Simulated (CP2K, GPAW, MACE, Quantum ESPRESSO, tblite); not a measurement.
**Which site? A vacancy of Ti in random cubic perovskite-type alloy of BaTiO3 and PbTiO3 (40 atoms), by several methods**

Aim: compare the energies of a vacancy of Ti at unlike sites of random cubic perovskite-type alloy of BaTiO3 and PbTiO3 (40 atoms), with plane waves as the reference.

The results are calculated values.

## Step 1: The structure

The cell holds 40 atoms (3 Pb, 8 Ti, 24 O and 5 Ba), with edges of 7.98, 7.98 and 7.98 Å. Recipe: cubic perovskite-type BaTiO3, 2 x 2 x 2 conventional cells, 3 of 8 Ba sites given to Pb at random (x = 0.375), lattice by Vegard's rule (cell 3.989, 3.989, 3.989, 90, 90, 90); not relaxed, displaced by a Gaussian of 0.02 Å. Then the atoms were relaxed with MACE MP-0b3 medium in the fixed cell.

## Step 2: The reference input

Quantum ESPRESSO 7.5: Kohn-Sham DFT, PBE, SSSP efficiency 1.3.0 pseudopotentials, plane waves. Its input, pw.in, for the unchanged cell:

```
&control
  calculation = 'scf'
  pseudo_dir = './pseudo'
  outdir = './tmp'
  disk_io = 'none'
  tprnfor = .true.
  tstress = .true.
/
&system
  ibrav = 0
  nat = 40
  ntyp = 4
  ecutwfc = 60
  ecutrho = 480
  nosym = .true.
  occupations = 'smearing'
  smearing = 'fd'
  degauss = 0.003675
/
&electrons
  conv_thr = 2.0e-07
  electron_maxstep = 100
  mixing_beta = 0.4
  mixing_mode = 'plain'
  diagonalization = 'david'
/
ATOMIC_SPECIES
Pb 207.200 Pb.upf
Ti 47.867 Ti.upf
O 15.999 O.upf
Ba 137.327 Ba.upf
CELL_PARAMETERS angstrom
7.97760 0.00000 0.00000
0.00000 7.97760 0.00000
0.00000 0.00000 7.97760
ATOMIC_POSITIONS crystal
Pb 0.01564 0.98532 0.01399
Ti 0.25903 0.24084 0.25346
O 0.24427 0.25403 0.99497
O 0.99456 0.25062 0.24495
[... 34 atom lines left out ...]
O 0.49320 0.75279 0.74797
O 0.74802 0.50658 0.74675
K_POINTS gamma
```

```console
$ OMP_NUM_THREADS=1 mpirun -np 2 pw.x -in pw.in > output.txt
```

The job ended after 2.9 min (2 MPI ranks of Arm Neoverse V1, shared host; peak memory 1.4 GiB).

It converged with an r.m.s. force component of 0.66 eV/Å and a pressure of 5.2 GPa.

## Step 3: The levels

The levels share the cells and solve them as single points, though not every level runs every cell. CPU time is summed over a level's finished runs, on a host shared with the other runs, so it is rough; the force column is the median over cells of the r.m.s. difference of force components from the reference.

| level | basis or training data | k-points | runs finished | CPU time | peak memory (GiB) | force difference (meV/Å) |
| --- | --- | --- | --- | --- | --- | --- |
| QE, PBE | plane waves, SSSP efficiency, 60/480 Ry | Γ | 6 of 6 | 58 min | 1.4 | reference |
| CP2K double zeta, PBE | DZVP-MOLOPT-SR, GTH-PBE potentials, 800 Ry | Γ | 5 of 5 | - | - | 48 |
| GPAW dzp, PBE | dzp orbitals, PAW, h 0.18 Å | Γ | 5 of 5 | - | - | 106 |
| MACE MP-0b3 medium | trained on PBE(+U) plane-wave data | - | 6 of 6 | - | - | 458 |
| MACE MPA-0 medium | trained on PBE(+U) plane-wave data | - | 6 of 6 | - | - | 515 |

Runs without a converged result: tblite GFN1-xTB, 5 single points (refused). A level enters a table below only where it finished every cell that the table needs.

The reference's own r.m.s. force component runs from 419 to 661 meV/Å over these cells. MACE MP-0b3 medium relaxed the atoms, so in the cells that it relaxed its own forces are small, and its entry isn't an independent test there.

## Step 4: The sites

Each changed cell was relaxed with MACE MP-0b3 medium before the single points. Neighbours are the site's nearest atoms before the change.

```
site  nearest atoms  their mean distance (Å)  atoms within 6 Å  largest move on relaxing (Å)  longest force left in the reference (eV/Å)
Ti12             O6                     2.00                71                          0.37                                        2.03
Ti32             O6                     2.00                71                          0.37                                        2.33
 Ti7             O6                     2.01                71                          0.53                                        2.12
 Ti2             O6                     2.00                72                          0.42                                        1.84
Ti37             O6                     2.00                73                          0.52                                        1.76
```

## Step 5: Site energies

All changed cells hold the same atoms, so within one level their energies compare with no chemical potential. Energies in eV, less that of Ti12, the reference's cheapest site; the last column is the largest deviation from the reference once each row's mean is taken off.

```csv
level,Ti12,Ti32,Ti7,Ti2,Ti37,cheapest,largest deviation
"QE, PBE",0.00,0.00,0.02,0.14,0.39,Ti12,-
"CP2K double zeta, PBE",0.00,-0.02,0.03,0.15,0.42,Ti32,0.03
"GPAW dzp, PBE",0.00,0.05,0.06,0.15,0.41,Ti12,0.02
MACE MP-0b3 medium,0.00,0.00,0.11,0.03,0.07,Ti32,0.26
MACE MPA-0 medium,0.00,-0.09,-0.02,0.00,0.01,Ti32,0.26
```

## Step 6: Findings

In the reference the cheapest site is Ti12 (O6) and the dearest Ti37 (O6), 0.39 eV higher. 1 of the 4 other levels picks the same cheapest site; CP2K double zeta, PBE picks Ti32, MACE MP-0b3 medium picks Ti32 and MACE MPA-0 medium picks Ti32. The two cheapest sites lie only 0.0047 eV apart in the reference, so their order is fragile.

GPAW dzp, PBE follows the reference most closely (0.02 eV at worst) and MACE MP-0b3 medium least (0.26 eV). The other programs at PBE deviate by 0.03 eV at most, the learned potentials by 0.26 to 0.26 eV. The reference's gap of 2.12 eV in the unchanged cell becomes 0.20 eV between partly filled levels and the next empty one (Ti12), 0.18 eV between partly filled levels and the next empty one (Ti32), 0.21 eV between partly filled levels and the next empty one (Ti7), 0.20 eV between partly filled levels and the next empty one (Ti2) and 0.18 eV between partly filled levels and the next empty one (Ti37).

Caveats: The geometries are those of MACE MP-0b3 medium; forces of up to 2.3 eV/Å remain in the reference, so relaxing in DFT would lower the energies, by amounts that can differ from site to site and can change the order. For MACE MP-0b3 medium alone these are relaxed energies. Defects interact with their periodic images. Only 5 of the 8 Ti sites are compared. Learned potentials don't solve for electrons, so the charge or spin state of a defect can't be set in them. The reference samples only Γ, in a cell whose shortest periodic width is 8 Å. Spin–orbit coupling is left out, which matters for the levels of the heavy elements. The reference isn't exact: its cutoffs and mesh weren't converged further here. The learned potentials mimic data converged in k, so the sampling error of the reference's coarse mesh counts against them here, while programs on the same mesh share it. The reference has no spin polarisation, so local moments can't form. Where levels are smeared, the DFT runs use Fermi–Dirac occupations at 580 K (0.05 eV), and energies are free energies.

[Logs are printed without paths, hosts, clocks, repeated set-up lines and the standing remarks that a program may print on its own settings, such as how far it seeks lower states.]

[Hosts, paths, dates, database ids (printed as entryN), source tags and the programs' standing remarks are cut or masked in the printed files.]
